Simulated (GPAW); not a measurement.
# Local fields in the sheet polarisability of Sb (buckled honeycomb monolayer)

Wanted: the sheet polarisability of Sb (buckled honeycomb monolayer), with cost.

Calculated with GPAW 26.7.0; LDA and many-body steps on it, plane waves.

### 1. The structure

The cell holds 2 atoms: 2 Sb. Cell: a = 3.989 Å, b = 3.989 Å, c = 12.500 Å, α = 90.0°, β = 90.0°, γ = 120.0°. Vacuum lies along c.

Coordinates:

```cif
data_structure
_symmetry_space_group_name_H-M 'P 1'
_symmetry_Int_Tables_number 1
_cell_length_a 3.9887
_cell_length_b 3.9887
_cell_length_c 12.5000
_cell_angle_alpha 90.000
_cell_angle_beta 90.000
_cell_angle_gamma 120.000
_cell_volume 172.23
loop_
_atom_site_label
_atom_site_type_symbol
_atom_site_fract_x
_atom_site_fract_y
_atom_site_fract_z
_atom_site_occupancy
Sb1 Sb 0.33333 0.66667 0.43488 1
Sb2 Sb 0.66667 0.33333 0.56512 1
```

The structure was relaxed with LDA. The runs that relaxed it are not among those shown. Spin-orbit coupling is left out unless a step names it.

### 2. Empty states on the mesh, 12×12×1 mesh, 85 bands

This step: GPAW 26.7.0; DFT, LDA, plane waves, PAW.

The sums over transitions need many empty states on a uniform mesh; this step solves for them.

File run.py:

```python
import json
import numpy as np
from gpaw.mpi import world
from gpaw import GPAW

calc = GPAW('gs.gpw').fixed_density(kpts={'size': (12, 12, 1), 'gamma': True},
    nbands=99,
    convergence={'bands': 85},
    txt='nscf.txt')
calc.write('full.gpw', mode='all')
res = {}
kpts = calc.get_ibz_k_points()
res['kpts'] = kpts
res['eigenvalues'] = [calc.get_eigenvalues(kpt=k) for k in range(len(kpts))]
res['n_electrons'] = calc.get_number_of_electrons()

if world.rank == 0:
    with open('result.json', 'w') as f:
        json.dump(res, f, default=lambda x: x.tolist())
```

Run with:

```bash
> mpirun -n 4 gpaw python run.py
```

Numbers of over 12 decimals in the logs are rounded to 6 here.

The program printed:

```text
Diagonalizing LCAO Hamiltonian
Converting LCAO to pw mode
convergence criteria:
- Maximum integral of absolute [eigenst]ate change: 4e-08 eV^2 / valence electron
maximum number of iterations: 100

SCF iterations
|iter     |     time |      energy | eigst |  dens |
|iter:   1|  |             | +3.90 |       |
|iter:   2|  |             | +2.62 |       |
|iter:   3|  |             | +1.68 |       |
[...]
|iter:  13|  |             | -6.95 |       |
|iter:  14|  |             | -7.34 |       |
|iter:  15|  |             | -7.74c|       |
SCF steps: 15
  __  _  _
 | _ |_)|_||  |
 |__||  | ||/\| - 26.7.0

Input parameters:
  mode=PW(ecut=450.000000),
  convergence={'bands': 85},
  gpts=array([20, 20, 63]),
  kpts=MonkhorstPack(size=(12, 12, 1), gamma=True),
  maxiter=100,
  nbands=99,
  occupations=Occupations(name='fermi-dirac', width=0.001, fixmagmom=False),
  parallel={},
  xc=XC(name='LDA')
# Writing to full.gpw (mode='all')
  [... matrices ...]

timing:  # [seconds]
  Total: 0.068  # ━━━━━━━━━━━━━━━━━━━━━━━━━━━━━━━━━━━━━━━━━━━━━━━━━━━━━━━━━━━
```

The job ended after 49 s (4 MPI ranks of Arm Neoverse V1, shared host; peak memory 0.91 GiB; 3.3 min of CPU time).

This step gave:

```
gap                                                           : 1.070 eV
k of the valence top                                          : 0, 0, 0
k of the conduction bottom                                    : 0.3333, 0, 0
least direct gap                                              : 1.710 eV
k points computed                                             : 19
lowest point of the top converged band, above the valence top : 30.23 eV
```

On this mesh the gap is 1.070 eV.

### 3. RPA response

The response function is computed on a frequency grid, with local fields up to the given cutoff.

This step: linear response, RPA, on LDA, plane waves, PAW.

File run.py:

```python
import json
import numpy as np
from gpaw.mpi import world
from gpaw.response.df import DielectricFunction

df = DielectricFunction('full.gpw',
    ecut=50,
    nbands=85,
    eta=0.2,
    frequencies={'type': 'nonlinear', 'domega0': 0.05, 'omega2': 10.0},
    intraband=False,
    truncation='2D',
    txt='df.txt')
res = {'optical': {}, 'eels': []}
for d in 'x':
    y0, y = df.get_polarizability(direction=d, xc='RPA', filename=None)
    res['optical'][d] = [y0.real, y0.imag, y.real, y.imag]
res['w'] = df.get_frequencies()
for q_c in [[0.0833333333, 0, 0], [0.25, 0, 0], [0.5, 0, 0], [0.75, 0, 0], [1.25, 0, 0]]:
    res['eels'].append(df.get_eels_spectrum(q_c=q_c, xc='RPA', filename=None))

if world.rank == 0:
    with open('result.json', 'w') as f:
        json.dump(res, f, default=lambda x: x.tolist())
```

Run with:

```bash
> mpirun -n 4 gpaw python run.py
```

The program printed:

```text
Using integrator: PointIntegrator
NonLinearFrequencyDescriptor(from 0.000 to 62.306 eV, 349 points)
Nonperiodic BCs:  [False False  True]
Using integrator: PointIntegrator
NonLinearFrequencyDescriptor(from 0.000 to 62.306 eV, 349 points)
Nonperiodic BCs:  [False False  True]

Calculating chi0 body with:
    Ground state adapter containing:
    Number of spins: 1
    Number of kpoints: 144
    Number of irreducible kpoints: 19
    Number of completely occupied states: 15
    Number of partially occupied states: 15
    Occupied states memory: 5.767822265625 M / cpu

    Linear response parametrization:
    q_c: [0.0, 0.0, 0.0]
    Number of frequency points: 349
    Planewave cutoff: 50.0
    Number of bands: 85
    Number of planewaves: 135
    Broadening (eta): 0.2
    comm.size: 4
    kncomm.size: 4
    blockcomm.size: 1

    Memory estimate of potentially large arrays:
        chi0_wGG: 97.053909 M / cpu
Integrating chi0 body.

Symmetries of q_c:
    Direct symmetries (Uq -> q): 12
    Indirect symmetries (TUq -> q): 0
In total 12 allowed symmetries.

  [... matrices ...]
19 groups of equivalent kpoints. 86.805556% reduction.

Integral kind: spectral function

Calculating chi0 optical extensions with:
    Ground state adapter containing:
    Number of spins: 1
    Number of kpoints: 144
    Number of irreducible kpoints: 19
    Number of completely occupied states: 15
    Number of partially occupied states: 15
    Occupied states memory: 5.767822265625 M / cpu

    Linear response parametrization:
    Number of frequency points: 349
    Planewave cutoff: 50.0
    Number of bands: 85
    Number of planewaves: 135
    Broadening (eta): 0.2
Integrating chi0 head and wings.

Symmetries of q_c:
    Direct symmetries (Uq -> q): 12
    Indirect symmetries (TUq -> q): 0
In total 12 allowed symmetries.

  [... matrices ...]
19 groups of equivalent kpoints. 86.805556% reduction.

Integral kind: spectral function wings

Calculating chi0 body with:
    Ground state adapter containing:
    Number of spins: 1
    Number of kpoints: 144
    Number of irreducible kpoints: 19
    Number of completely occupied states: 15
    Number of partially occupied states: 15
    Occupied states memory: 5.767822265625 M / cpu

    Linear response parametrization:
    q_c: [0.0833333333, 0.0, 0.0]
    Number of frequency points: 349
    Planewave cutoff: 50.0
    Number of bands: 85
    Number of planewaves: 144
    Broadening (eta): 0.2
    comm.size: 4
    kncomm.size: 4
    blockcomm.size: 1

    Memory estimate of potentially large arrays:
        chi0_wGG: 110.42578125 M / cpu
Integrating chi0 body.

Symmetries of q_c:
    Direct symmetries (Uq -> q): 2
    Indirect symmetries (TUq -> q): 0
In total 2 allowed symmetries.

  [... matrices ...]
78 groups of equivalent kpoints. 45.833333% reduction.

Integral kind: spectral function

[... 4 further calls ...]
```

Elapsed: 57 s, on 4 MPI ranks; peak memory 2.2 GiB; 3.8 min of CPU time.

Numbers from this step:

```yaml
static_polarisability_of_the_sheet_a: 5.747
the_same_without_local_fields: 6.642
```

The static value is 5.75.

The Im polarisability of the sheet has structure finer than the step of the table below, so its rows give means over 2 eV, whole bins alone (the curve runs from 0 to 39.8 eV). Peaks (eV: height): xx, no local fields 2.4: 13.3, 3.0: 11.0; xx, local fields 2.4: 11.3, 3.2: 9.05.

RPA, broadening 0.2 eV. The Im polarisability of the sheet by photon energy; means over each step:

```tsv
photon energy (eV)	xx, no local fields (Å)	xx, local fields (Å)
2	6.43	5.26
4	6.16	5.44
6	1.67	1.94
8	0.787	0.733
10	0.455	0.422
12	0.216	0.214
14	0.153	0.166
16	0.0679	0.111
18	0.0443	0.0611
20	0.0374	0.0498
22	0.0263	0.0382
24	0.0185	0.0261
26	0.0148	0.0189
28	0.0145	0.0149
30	0.0587	0.0475
32	0.0810	0.0932
34	0.0195	0.0289
36	0.0244	0.0273
38	0.0267	0.0292
```

### 4. RPA response, local-field cutoff (12×12×1 mesh, 85 bands, screening to 5 eV, broadening 0.2 eV)

run.py: that of step 3 with these lines changed.

```diff
@@ -6,3 +6,3 @@
 df = DielectricFunction('full.gpw',
-    ecut=50,
+    ecut=5,
     nbands=85,
@@ -18,3 +18,3 @@
 res['w'] = df.get_frequencies()
-for q_c in [[0.0833333333, 0, 0], [0.25, 0, 0], [0.5, 0, 0], [0.75, 0, 0], [1.25, 0, 0]]:
+for q_c in [[0.5, 0, 0]]:
     res['eels'].append(df.get_eels_spectrum(q_c=q_c, xc='RPA', filename=None))
```

Run with:

```bash
> mpirun -n 4 gpaw python run.py
```

The program printed:

```text
Using integrator: PointIntegrator
NonLinearFrequencyDescriptor(from 0.000 to 62.306 eV, 349 points)
Nonperiodic BCs:  [False False  True]
Using integrator: PointIntegrator
NonLinearFrequencyDescriptor(from 0.000 to 62.306 eV, 349 points)
Nonperiodic BCs:  [False False  True]

Calculating chi0 body with:
    Ground state adapter containing:
    Number of spins: 1
    Number of kpoints: 144
    Number of irreducible kpoints: 19
    Number of completely occupied states: 15
    Number of partially occupied states: 15
    Occupied states memory: 5.767822265625 M / cpu

    Linear response parametrization:
    q_c: [0.0, 0.0, 0.0]
    Number of frequency points: 349
    Planewave cutoff: 5.0
    Number of bands: 85
    Number of planewaves: 5
    Broadening (eta): 0.2
    comm.size: 4
    kncomm.size: 4
    blockcomm.size: 1

    Memory estimate of potentially large arrays:
        chi0_wGG: 0.133133 M / cpu
Integrating chi0 body.

Symmetries of q_c:
    Direct symmetries (Uq -> q): 12
    Indirect symmetries (TUq -> q): 0
In total 12 allowed symmetries.

  [... matrices ...]
19 groups of equivalent kpoints. 86.805556% reduction.

Integral kind: spectral function

Calculating chi0 optical extensions with:
    Ground state adapter containing:
    Number of spins: 1
    Number of kpoints: 144
    Number of irreducible kpoints: 19
    Number of completely occupied states: 15
    Number of partially occupied states: 15
    Occupied states memory: 5.767822265625 M / cpu

    Linear response parametrization:
    Number of frequency points: 349
    Planewave cutoff: 5.0
    Number of bands: 85
    Number of planewaves: 5
    Broadening (eta): 0.2
Integrating chi0 head and wings.

Symmetries of q_c:
    Direct symmetries (Uq -> q): 12
    Indirect symmetries (TUq -> q): 0
In total 12 allowed symmetries.

  [... matrices ...]
19 groups of equivalent kpoints. 86.805556% reduction.

Integral kind: spectral function wings

Calculating chi0 body with:
    Ground state adapter containing:
    Number of spins: 1
    Number of kpoints: 144
    Number of irreducible kpoints: 19
    Number of completely occupied states: 15
    Number of partially occupied states: 15
    Occupied states memory: 5.767822265625 M / cpu

    Linear response parametrization:
    q_c: [0.5, 0.0, 0.0]
    Number of frequency points: 349
    Planewave cutoff: 5.0
    Number of bands: 85
    Number of planewaves: 6
    Broadening (eta): 0.2
    comm.size: 4
    kncomm.size: 4
    blockcomm.size: 1

    Memory estimate of potentially large arrays:
        chi0_wGG: 0.191711 M / cpu
Integrating chi0 body.

Symmetries of q_c:
    Direct symmetries (Uq -> q): 4
    Indirect symmetries (TUq -> q): 0
In total 4 allowed symmetries.

  [... matrices ...]
43 groups of equivalent kpoints. 70.138889% reduction.

Integral kind: spectral function
```

Run time: 12 s. Hardware: 4 MPI ranks; peak memory 1 GiB.

Numbers from this step:

| Property | Result |
| --- | --- |
| static polarisability of the sheet (Å) | 6.642 |
| the same without local fields | 6.642 |

The static value is 6.64.

### 5. RPA response, fewer bands (12×12×1 mesh, 17 bands, screening to 50 eV, broadening 0.2 eV)

run.py: that of step 4 with these lines changed.

```diff
@@ -6,4 +6,4 @@
 df = DielectricFunction('full.gpw',
-    ecut=5,
-    nbands=85,
+    ecut=50,
+    nbands=17,
     eta=0.2,
@@ -18,3 +18,3 @@
 res['w'] = df.get_frequencies()
-for q_c in [[0.5, 0, 0]]:
+for q_c in []:
     res['eels'].append(df.get_eels_spectrum(q_c=q_c, xc='RPA', filename=None))
```

Run with:

```bash
> mpirun -n 4 gpaw python run.py
```

The program printed:

```text
Using integrator: PointIntegrator
NonLinearFrequencyDescriptor(from 0.000 to 32.214 eV, 277 points)
Nonperiodic BCs:  [False False  True]
Using integrator: PointIntegrator
NonLinearFrequencyDescriptor(from 0.000 to 32.214 eV, 277 points)
Nonperiodic BCs:  [False False  True]

Calculating chi0 body with:
    Ground state adapter containing:
    Number of spins: 1
    Number of kpoints: 144
    Number of irreducible kpoints: 19
    Number of completely occupied states: 15
    Number of partially occupied states: 15
    Occupied states memory: 5.767822265625 M / cpu

    Linear response parametrization:
    q_c: [0.0, 0.0, 0.0]
    Number of frequency points: 277
    Planewave cutoff: 50.0
    Number of bands: 17
    Number of planewaves: 135
    Broadening (eta): 0.2
    comm.size: 4
    kncomm.size: 4
    blockcomm.size: 1

    Memory estimate of potentially large arrays:
        chi0_wGG: 77.031326 M / cpu
Integrating chi0 body.

Symmetries of q_c:
    Direct symmetries (Uq -> q): 12
    Indirect symmetries (TUq -> q): 0
In total 12 allowed symmetries.

  [... matrices ...]
19 groups of equivalent kpoints. 86.805556% reduction.

Integral kind: spectral function

Calculating chi0 optical extensions with:
    Ground state adapter containing:
    Number of spins: 1
    Number of kpoints: 144
    Number of irreducible kpoints: 19
    Number of completely occupied states: 15
    Number of partially occupied states: 15
    Occupied states memory: 5.767822265625 M / cpu

    Linear response parametrization:
    Number of frequency points: 277
    Planewave cutoff: 50.0
    Number of bands: 17
    Number of planewaves: 135
    Broadening (eta): 0.2
Integrating chi0 head and wings.

Symmetries of q_c:
    Direct symmetries (Uq -> q): 12
    Indirect symmetries (TUq -> q): 0
In total 12 allowed symmetries.

  [... matrices ...]
19 groups of equivalent kpoints. 86.805556% reduction.

Integral kind: spectral function wings
```

Elapsed: 4.8 s, on 4 MPI ranks; peak memory 1.3 GiB; 19 s of CPU time.

This step gave:

* static polarisability of the sheet (Å): 5.230
* the same without local fields: 5.881

### 6. RPA response, scissors (12×12×1 mesh, 85 bands, screening to 50 eV, broadening 0.2 eV)

run.py: that of step 5 with these lines changed.

```diff
@@ -7,3 +7,3 @@
     ecut=50,
-    nbands=17,
+    nbands=85,
     eta=0.2,
@@ -12,2 +12,3 @@
     truncation='2D',
+    eshift=1.0,
     txt='df.txt')
```

Run with:

```bash
> mpirun -n 4 gpaw python run.py
```

The program printed:

```text
Using integrator: PointIntegrator
NonLinearFrequencyDescriptor(from 0.000 to 62.306 eV, 349 points)
Nonperiodic BCs:  [False False  True]
Using integrator: PointIntegrator
NonLinearFrequencyDescriptor(from 0.000 to 62.306 eV, 349 points)
Nonperiodic BCs:  [False False  True]

Calculating chi0 body with:
    Ground state adapter containing:
    Number of spins: 1
    Number of kpoints: 144
    Number of irreducible kpoints: 19
    Number of completely occupied states: 15
    Number of partially occupied states: 15
    Occupied states memory: 5.767822265625 M / cpu

[...]
Number of spins: 1
    Number of kpoints: 144
    Number of irreducible kpoints: 19
    Number of completely occupied states: 15
    Number of partially occupied states: 15
    Occupied states memory: 5.767822265625 M / cpu

    Linear response parametrization:
    Number of frequency points: 349
    Planewave cutoff: 50.0
    Number of bands: 85
    Number of planewaves: 135
    Broadening (eta): 0.2
Integrating chi0 head and wings.

Symmetries of q_c:
    Direct symmetries (Uq -> q): 12
    Indirect symmetries (TUq -> q): 0
In total 12 allowed symmetries.

  [... matrices ...]
19 groups of equivalent kpoints. 86.805556% reduction.

Integral kind: spectral function wings
```

Elapsed: 9.9 s, on 4 MPI ranks; peak memory 2.1 GiB; 39 s of CPU time.

This step gave:

* static polarisability of the sheet (Å): 4.357
* the same without local fields: 4.949

The static value is 4.36.

The Im polarisability of the sheet has structure finer than the step of the table below, so its rows give means over 2 eV, whole bins alone (the curve runs from 0 to 39.8 eV). Peaks (eV: height): xx, no local fields 3.4: 13.3, 4.0: 11.1; xx, local fields 3.4: 11.3, 4.2: 9.14.

RPA, broadening 0.2 eV. Table of Im polarisability of the sheet by photon energy; means over each step:

```tsv
photon energy (eV)	xx, no local fields (Å)	xx, local fields (Å)
2	1.46	1.24
4	9.13	7.66
6	3.27	3.43
8	1.08	1.13
10	0.612	0.544
12	0.309	0.310
14	0.181	0.182
16	0.108	0.157
18	0.0526	0.0778
20	0.0421	0.0592
22	0.0326	0.0472
24	0.0221	0.0326
26	0.0163	0.0231
28	0.0143	0.0174
30	0.0276	0.0236
32	0.0902	0.0787
34	0.0402	0.0656
36	0.0197	0.0242
38	0.0274	0.0305
```

### 7. RPA response, unknown integration mode (12×12×1 mesh, 85 bands, screening to 30 eV, broadening 0.2 eV)

run.py: that of step 6 with these lines changed.

```diff
@@ -6,3 +6,3 @@
 df = DielectricFunction('full.gpw',
-    ecut=50,
+    ecut=30,
     nbands=85,
@@ -12,3 +12,3 @@
     truncation='2D',
-    eshift=1.0,
+    integrationmode='gaussian',
     txt='df.txt')
```

Run with:

```bash
> mpirun -n 4 gpaw python run.py
```

The program printed:

```text

--- the script ended with ---
ValueError: Integration mode "gaussian" not implemented.
```

The job ended after 12 s (4 MPI ranks; peak memory 0.6 GiB).

The run stopped with an error after 12 s.

The program's words: ValueError: Integration mode "gaussian" not implemented.

The fault put into this input: unknown integration mode.

### 8. The runs together

Times are wall times on 4 MPI ranks of Arm Neoverse V1, shared host, good to a factor of about two.

The polarisability of a sheet is α = (ε − 1) L / 4π, with L the height of the cell, and does not depend on L.

```tsv
run	static polarisability (Å)	without local fields	time
RPA response	5.75	6.64	57 s
RPA response, local-field cutoff (12×12×1 mesh, 85 bands, screening to 5 eV, broadening 0.2 eV)	6.64	6.64	12 s
RPA response, fewer bands (12×12×1 mesh, 17 bands, screening to 50 eV, broadening 0.2 eV)	5.23	5.88	4.8 s
RPA response, scissors (12×12×1 mesh, 85 bands, screening to 50 eV, broadening 0.2 eV)	4.36	4.95	9.9 s
```

### 9. Results

- RPA response: static polarisability (Å) 5.75
- RPA response, local-field cutoff (12×12×1 mesh, 85 bands, screening to 5 eV, broadening 0.2 eV): static polarisability (Å) 6.64
- RPA response, fewer bands (12×12×1 mesh, 17 bands, screening to 50 eV, broadening 0.2 eV): static polarisability (Å) 5.23
- RPA response, scissors (12×12×1 mesh, 85 bands, screening to 50 eV, broadening 0.2 eV): static polarisability (Å) 4.36

In words: In the optical limit the electronic static polarisability (Å) is 5.75, against 6.64 without local fields. RPA response, local-field cutoff (12×12×1 mesh, 85 bands, screening to 5 eV, broadening 0.2 eV): static polarisability (Å) = 6.64. RPA response, fewer bands (12×12×1 mesh, 17 bands, screening to 50 eV, broadening 0.2 eV): static polarisability (Å) = 5.23. RPA response, scissors (12×12×1 mesh, 85 bands, screening to 50 eV, broadening 0.2 eV): static polarisability (Å) = 4.36. ε(0) converges slowly with a Γ-centred mesh, and this one is not shown settled. Unless a shift is named, the levels are those of the density functional, and only a kernel with a long-range part can bind an exciton.

[Paths, hosts, dates, memory and timing lines, banners, echoed tables and standing remarks are left out of the program output.]

[Logs are printed without paths, hosts, clocks, repeated set-up lines and the standing remarks that a program may print on its own settings, such as how far it seeks lower states.]

[Runs of the session that timed out or met a known fault of the program may be left out.]

[Hosts, paths, dates, database ids (printed as entryN), source tags and the programs' standing remarks are cut or masked in the printed files.]
